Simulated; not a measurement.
# Y2SOF2 (built on the sites of a database entry of YSF), mode at Γ of 124.4i cm⁻¹, pattern of space group no. 8: energy from the parent against largest atomic shift, fitted and tested on a withheld row

System: Y2SOF2 (built on the sites of a database entry of YSF), mode at Γ of 124.4i cm⁻¹, pattern of space group no. 8, 2 Y, 1 O, 1 S and 2 F in the cell. Cell as run: a = 3.465, b = 3.465, c = 7.101 Å, angles 90.0, 90.0, 90.0°, 6 atoms. From the study “What Y2SOF2 (built on the sites of a database entry of YSF) distorts into”.

Method: DFT PBEsol, scalar-relativistic, plane waves, PAW. Settings shared by all rows: cutoff 420 eV. Each path keeps the symmetry of its pattern, so a lower phase may lie along a pattern not tried. The starting cell was built on a prototype and not taken from a measurement, so the phase need not exist.

Results; the value marked ? is withheld:

| largest atomic shift (Å) | energy from the parent (meV/atom) |
| --- | --- |
| 0 | 0.00 |
| 0.04 | -0.22 |
| 0.08 | ? |
| 0.14 | -1.89 |
| 0.22 | -1.40 |
| 0.32 | 10.55 |

Q: Choose a law, fit it, and give the withheld energy from the parent (largest atomic shift = 0.08 Å).

**Law.** Measured from the parent, where it is zero, the energy is expanded in even powers of the amplitude, as for a mode whose two signs are alike. In symbols, E = c2 u² + c4 u⁴ + c6 u⁶, with energy from the parent in meV/atom.

**Fit.** Least squares on 4 rows gives c2 = -141.223, c4 = 2261.86 and c6 = 1205.

| largest atomic shift (Å) | computed | fit | computed − fit |
| --- | --- | --- | --- |
| 0.04 | -0.22 | -0.220 | 0.000 |
| 0.14 | -1.89 | -1.890 | 0.000 |
| 0.22 | -1.40 | -1.400 | 0.000 |
| 0.32 | 10.55 | 10.550 | 0.000 |

The quadratic term is negative, so the parent is unstable along this mode; the fit's minimum lies at u = 0.175 Å, 2.17 meV/atom down.

**Prediction.** At largest atomic shift = 0.08 Å the law predicts -0.811 meV/atom. The computed value is -0.81 meV/atom, within one unit of its last digit of the prediction. The row lies between fitted rows, so this is an interpolation.

Measured cost of this study's runs, whether or not they are used above (PBEsol, Y2SOF2, 6 atoms, cutoff 420 eV), all on 8 threads of Arm Neoverse V2, shared host:

| run | k-mesh | q-mesh | runs | wall time |
| --- | --- | --- | --- | --- |
| SCF | 6×6×4 | – | 1 | 1.1 s |
| cell relaxation | 6×6×4 | – | 1 | 15 s |
| cell relaxation | 8×8×4 | – | 2 | 9.7 to 11 s each |
| DFPT phonons | 8×8×4 | – | 1 | 64 s |
| DFPT phonons | 8×8×4 | 2×2×1 | 1 | 74 s |
| SCF | 8×8×4 | – | 6 | 1.3 to 2.2 s each |

[Hosts, paths, dates, database ids (printed as entryN), source tags and the programs' standing remarks are cut or masked in the printed files.]
